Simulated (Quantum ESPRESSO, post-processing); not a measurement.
# 1T-PtSSe, 2 layers, AA stacking: a series in the field along the normal, part 4 of 4

Wanted: a table for 1T-PtSSe, 2 layers, AA stacking against the field along the normal, and what can be fitted to it.

Quantum ESPRESSO 7.5; plane-wave DFT, PBE, GBRV ultrasoft pseudopotentials.

So far. Step 2 (Variable-cell relaxation of the reference):  The last row is no step: it is a fresh SCF in the final cell with a new plane-wave basis, +0 meV from the row before. Step 5 (Band structure, 0 V/Å): Along this path the valence top lies between K and Γ and the conduction bottom at K.

## (7) SCF with pw.x, 0.4 V/Å

m9.scf.in

```
&control
  prefix = 'm9.scf'
  outdir = './out'
  pseudo_dir = './pseudo'
  calculation = 'scf'
  tprnfor = .true.
  tefield = .true.
  dipfield = .true.
/
&system
  ibrav = 0
  nat = 6
  ntyp = 3
  ecutwfc = 40
  ecutrho = 200
  occupations = 'smearing'
  smearing = 'fd'
  degauss = 0.002
  edir = 3
  emaxpos = 0.97
  eopreg = 0.04
  eamp = 0.00777876
  nbnd = 34
/
&electrons
  conv_thr = 1e-09
  mixing_beta = 0.4
  electron_maxstep = 120
  mixing_mode = 'plain'
  startingpot = 'file'
/
ATOMIC_SPECIES
  Se  78.9710  se_pbe_v1.uspp.F.UPF
  Pt  195.0840  pt_pbe_v1.4.uspp.F.UPF
  S   32.0600  s_pbe_v1.4.uspp.F.UPF
CELL_PARAMETERS angstrom
  3.64745063900000 0.00000000000000 0.00000000000000
  -1.82372531900000 3.15878491200000 0.00000000000000
  0.00000000000000 0.00000000000000 24.44481529400000
ATOMIC_POSITIONS crystal
  Se  0.666666666700 0.333333333300 0.349423112100
  Pt  0.000000000000 0.000000000000 0.404610388400
  S   0.333333333300 0.666666666700 0.453220490700
  Se  0.666666666700 0.333333333300 0.549723202600
  Pt  0.000000000000 0.000000000000 0.603482801200
  S   0.333333333300 0.666666666700 0.653185158700
K_POINTS automatic
  12 12 1 0 0 0
```

The run is started by

```
$ cp -r out/m0.scf.save out/m9.scf.save
$ OMP_NUM_THREADS=1 mpirun -n 4 pw.x -nk 4 -in m9.scf.in > m9.scf.out
```

Output:

```text
[banner, memory and clock lines left out]
Program PWSCF v.7.5 starts
[...]
number of electrons       =        56.00
     number of Kohn-Sham states=           34
     kinetic-energy cutoff     =      40.0000  Ry
     charge density cutoff     =     200.0000  Ry
[...]
number of k points=    74  Fermi-Dirac smearing, width (Ry)=  0.0020
[...]
Dense  grid:    90843 G-vectors     FFT dimensions: (  32,  32, 216)
[...]
The initial density is read from file :
[...]
negative rho (up, down):  3.438E-01 0.000E+00
[...]
Starting wfcs are   40 randomized atomic wfcs
[...]
negative rho (up, down):  3.446E-01 0.000E+00
[...]
estimated scf accuracy    <       6.72193336 Ry
[...]
negative rho (up, down):  3.435E-01 0.000E+00
[...]
estimated scf accuracy    <    1939.01469028 Ry
[...]
negative rho (up, down):  3.442E-01 0.000E+00
[...]
estimated scf accuracy    <      54.12223161 Ry
[...]
negative rho (up, down):  3.438E-01 0.000E+00
[...]
estimated scf accuracy    <       0.29989209 Ry
[...]
negative rho (up, down):  3.436E-01 0.000E+00
[...]
estimated scf accuracy    <       0.03104180 Ry
[...]
negative rho (up, down):  3.435E-01 0.000E+00
[...]
estimated scf accuracy    <       0.02776501 Ry
[...]
negative rho (up, down):  3.435E-01 0.000E+00
[...]
estimated scf accuracy    <       0.02024251 Ry
[...]
negative rho (up, down):  3.434E-01 0.000E+00
[...]
estimated scf accuracy    <       0.01694891 Ry
[...]
negative rho (up, down):  3.434E-01 0.000E+00
[...]
estimated scf accuracy    <       0.01089640 Ry
[...]
negative rho (up, down):  3.433E-01 0.000E+00
[...]
estimated scf accuracy    <       0.00827945 Ry
[...]
negative rho (up, down):  3.437E-01 0.000E+00
[...]
estimated scf accuracy    <       0.00147076 Ry
[...]
negative rho (up, down):  3.436E-01 0.000E+00
[...]
estimated scf accuracy    <       0.00005607 Ry
[...]
negative rho (up, down):  3.437E-01 0.000E+00
[...]
estimated scf accuracy    <       0.00010815 Ry
[...]
negative rho (up, down):  3.438E-01 0.000E+00
[...]
estimated scf accuracy    <       0.00000332 Ry
[...]
negative rho (up, down):  3.438E-01 0.000E+00
[...]
estimated scf accuracy    <       0.00000080 Ry
[...]
negative rho (up, down):  3.438E-01 0.000E+00
[...]
estimated scf accuracy    <       0.00000012 Ry
[...]
negative rho (up, down):  3.438E-01 0.000E+00
[...]
estimated scf accuracy    <       0.00000004 Ry
[...]
negative rho (up, down):  3.438E-01 0.000E+00
[...]
estimated scf accuracy    <       0.00000002 Ry
[...]
negative rho (up, down):  3.438E-01 0.000E+00
[...]
estimated scf accuracy    <          2.5E-09 Ry
[...]
negative rho (up, down):  3.438E-01 0.000E+00
[...]
Computed dipole along edir(3) :
        Dipole                0.3184 Ry au,          0.8093 Debye
        Dipole field          0.0021 Ry au,
        E field amplitude [Ha a.u.]:  7.7788E-03
        Potential amp.        0.5032 Ry
        Total length         44.3462 bohr
[...]
the Fermi energy is     1.6530 ev
!    total energy              =    -556.94431264 Ry
     estimated scf accuracy    <          3.0E-10 Ry
     smearing contrib. (-TS)   =      -0.00000275 Ry
     internal energy E=F+TS    =    -556.94430989 Ry
[...]
one-electron contribution =   -3077.74933899 Ry
     hartree contribution      =    1549.85975426 Ry
     xc contribution           =    -190.03072751 Ry
     ewald contribution        =    1160.98028574 Ry
     electric field correction =      -0.00428339 Ry
     convergence has been achieved in  20 iterations
     negative rho (up, down):  3.438E-01 0.000E+00
[...]
Total force =     0.009013     Total SCF correction =     0.000073
[...]
```

Elapsed: 9.2 min, on 4 MPI ranks of Arm Neoverse N1, shared host; peak memory 0.97 GiB; 37 min of CPU time.

Numbers from this step:

```
free energy                          : -7577.6134 eV
Fermi energy                         : 1.653 eV
dipole along the normal              : 0.1685 e·Å
valence top, on the run's zero       : 1.454 eV
conduction bottom, on the run's zero : 1.813 eV
gap by band count                    : 0.3591 eV
```

## (8) Self-consistent run, -0.4 V/Å

m10.scf.in is the input of step 7 with these lines changed:

```diff
@@ -1,3 +1,3 @@
 &control
-  prefix = 'm9.scf'
+  prefix = 'm10.scf'
   outdir = './out'
@@ -21,3 +21,3 @@
   eopreg = 0.04
-  eamp = 0.00777876
+  eamp = -0.00777876
   nbnd = 34
```

The run is started by

```
$ cp -r out/m0.scf.save out/m10.scf.save
$ OMP_NUM_THREADS=1 mpirun -n 4 pw.x -nk 4 -in m10.scf.in > m10.scf.out
```

Output:

```text
[banner, memory and clock lines left out]
Program PWSCF v.7.5 starts
[...]
number of electrons       =        56.00
     number of Kohn-Sham states=           34
     kinetic-energy cutoff     =      40.0000  Ry
     charge density cutoff     =     200.0000  Ry
[...]
number of k points=    74  Fermi-Dirac smearing, width (Ry)=  0.0020
[...]
Dense  grid:    90843 G-vectors     FFT dimensions: (  32,  32, 216)
[...]
The initial density is read from file :
[...]
negative rho (up, down):  3.438E-01 0.000E+00
[...]
Starting wfcs are   40 randomized atomic wfcs
[...]
negative rho (up, down):  3.443E-01 0.000E+00
[...]
estimated scf accuracy    <       1.20134483 Ry
[...]
negative rho (up, down):  3.433E-01 0.000E+00
[...]
estimated scf accuracy    <     756.12804200 Ry
[...]
negative rho (up, down):  3.434E-01 0.000E+00
[...]
estimated scf accuracy    <       0.56915114 Ry
[...]
negative rho (up, down):  3.434E-01 0.000E+00
[...]
estimated scf accuracy    <       0.13934338 Ry
[...]
negative rho (up, down):  3.433E-01 0.000E+00
[...]
estimated scf accuracy    <       0.09016031 Ry
[...]
negative rho (up, down):  3.433E-01 0.000E+00
[...]
estimated scf accuracy    <       0.07144563 Ry
[...]
negative rho (up, down):  3.433E-01 0.000E+00
[...]
estimated scf accuracy    <       0.05384560 Ry
[...]
negative rho (up, down):  3.433E-01 0.000E+00
[...]
estimated scf accuracy    <       0.04410817 Ry
[...]
negative rho (up, down):  3.433E-01 0.000E+00
[...]
estimated scf accuracy    <       0.03498585 Ry
[...]
negative rho (up, down):  3.433E-01 0.000E+00
[...]
estimated scf accuracy    <       0.02665277 Ry
[...]
negative rho (up, down):  3.438E-01 0.000E+00
[...]
estimated scf accuracy    <       0.00315388 Ry
[...]
negative rho (up, down):  3.438E-01 0.000E+00
[...]
estimated scf accuracy    <       0.00001708 Ry
[...]
negative rho (up, down):  3.438E-01 0.000E+00
[...]
estimated scf accuracy    <       0.00000388 Ry
[...]
negative rho (up, down):  3.438E-01 0.000E+00
[...]
estimated scf accuracy    <       0.00000213 Ry
[...]
negative rho (up, down):  3.438E-01 0.000E+00
[...]
estimated scf accuracy    <       0.00000099 Ry
[...]
negative rho (up, down):  3.438E-01 0.000E+00
[...]
estimated scf accuracy    <       0.00000030 Ry
[...]
negative rho (up, down):  3.438E-01 0.000E+00
[...]
estimated scf accuracy    <       0.00000003 Ry
[...]
negative rho (up, down):  3.438E-01 0.000E+00
[...]
estimated scf accuracy    <          7.9E-09 Ry
[...]
negative rho (up, down):  3.438E-01 0.000E+00
[...]
estimated scf accuracy    <          8.6E-09 Ry
[...]
negative rho (up, down):  3.438E-01 0.000E+00
[...]
Computed dipole along edir(3) :
        Dipole               -0.5812 Ry au,         -1.4772 Debye
        Dipole field         -0.0038 Ry au,
        E field amplitude [Ha a.u.]: -7.7788E-03
        Potential amp.       -0.3491 Ry
        Total length         44.3462 bohr
[...]
the Fermi energy is     1.5983 ev
!    total energy              =    -556.94841683 Ry
     estimated scf accuracy    <          5.8E-10 Ry
     smearing contrib. (-TS)   =      -0.00000067 Ry
     internal energy E=F+TS    =    -556.94841616 Ry
[...]
one-electron contribution =   -3078.00154474 Ry
     hartree contribution      =    1550.11310310 Ry
     xc contribution           =    -190.03345183 Ry
     ewald contribution        =    1160.98028574 Ry
     electric field correction =      -0.00680842 Ry
     convergence has been achieved in  20 iterations
     negative rho (up, down):  3.438E-01 0.000E+00
[...]
Total force =     0.008908     Total SCF correction =     0.000128
[...]
```

Wall time 8.5 min (4 MPI ranks); peak memory 0.99 GiB.

Read from the output:

```
free energy                    : -7577.6692 eV
Fermi energy                   : 1.598 eV
dipole along the normal        : -0.3075 e·Å
valence top, on the run's zero : 1.354 eV
gap by band count              : 0.4586 eV
```

## (9) The series side by side

The series in one table, energies over the lowest:

| the field along the normal | dipole (e Å) | gap along the path (eV) | upper vacuum line at the top atoms, over the zero (eV) | lower vacuum line at the bottom atoms, over the zero (eV) | energy (eV) |
| --- | --- | --- | --- | --- | --- |
| -0.4 V/Å | -0.3075 | 0.4166 | 6.107 | 4.248 | 0.0000 |
| -0.3 V/Å | -0.2481 | 0.4049 | 6.015 | 4.346 | 0.0278 |
| -0.2 V/Å | -0.1888 | 0.3926 | 5.924 | 4.444 | 0.0496 |
| -0.1 V/Å | -0.1293 | 0.3809 | 5.834 | 4.546 | 0.0655 |
| -0.05 V/Å | -0.09964 | 0.3744 | 5.79 | 4.596 | 0.0713 |
| 0 V/Å | -0.06997 | 0.368 | 5.747 | 4.647 | 0.0755 |
| 0.05 V/Å | -0.0402 | 0.3621 | 5.703 | 4.7 | 0.0783 |
| 0.1 V/Å | -0.01045 | 0.3559 | 5.659 | 4.752 | 0.0795 |
| 0.2 V/Å | 0.04905 | 0.3432 | 5.573 | 4.858 | 0.0776 |
| 0.3 V/Å | 0.1087 | 0.331 | 5.488 | 4.967 | 0.0697 |
| 0.4 V/Å | 0.1685 | 0.3186 | 5.403 | 5.079 | 0.0558 |

## (10) By hand

4πα/A = 180.95 × 0.5942 e Å²/V / 11.522 Å² = 9.33 Å.

In linear response the energy changes by −(p₀ + p)E/2: at 0.2 V/Å, −(-0.0700 + 0.0491) × 0.2/2 = 0.0021 eV; the runs give 0.0021 eV.

## (11) Outcome

| Quantity | Value |
| --- | --- |
| 4πα/A from the weak fields | 9.33 Å |
| gap along the path, at -0.4 V/Å and at 0.4 V/Å | 0.42, 0.32 eV |
| upper vacuum line at the top atoms, over the zero, at -0.4 V/Å and at 0.4 V/Å | 6.11, 5.40 eV |
| lower vacuum line at the bottom atoms, over the zero, at -0.4 V/Å and at 0.4 V/Å | 4.25, 5.08 eV |

In words: The series holds 11 members; 4πα/A from the weak fields: 9.33 Å (PBE, GBRV ultrasoft). The strongest fields leave the weak-field line by 0.3 % of the induced dipole. From -0.4 V/Å to 0.4 V/Å the gap along the path falls from 0.42 to 0.32 eV. From -0.4 V/Å to 0.4 V/Å the upper vacuum line at the top atoms, over the zero falls from 6.11 to 5.40 eV. From -0.4 V/Å to 0.4 V/Å the lower vacuum line at the bottom atoms, over the zero rises from 4.25 to 5.08 eV. Ions are held; semilocal gaps are too small; in strong fields empty levels can belong to the vacuum; one stacking.

[Logs are printed without paths, hosts, clocks, repeated set-up lines and the standing remarks that a program may print on its own settings, such as how far it seeks lower states.]

[Hosts, paths, dates, database ids (printed as entryN), source tags and the programs' standing remarks are cut or masked in the printed files.]

[Maps of the electrostatic potential energy from the unnamed code leave out the sawtooth potential of an applied field or a dipole correction, so their vacuum need not be flat; planar profiles and work functions include it.]
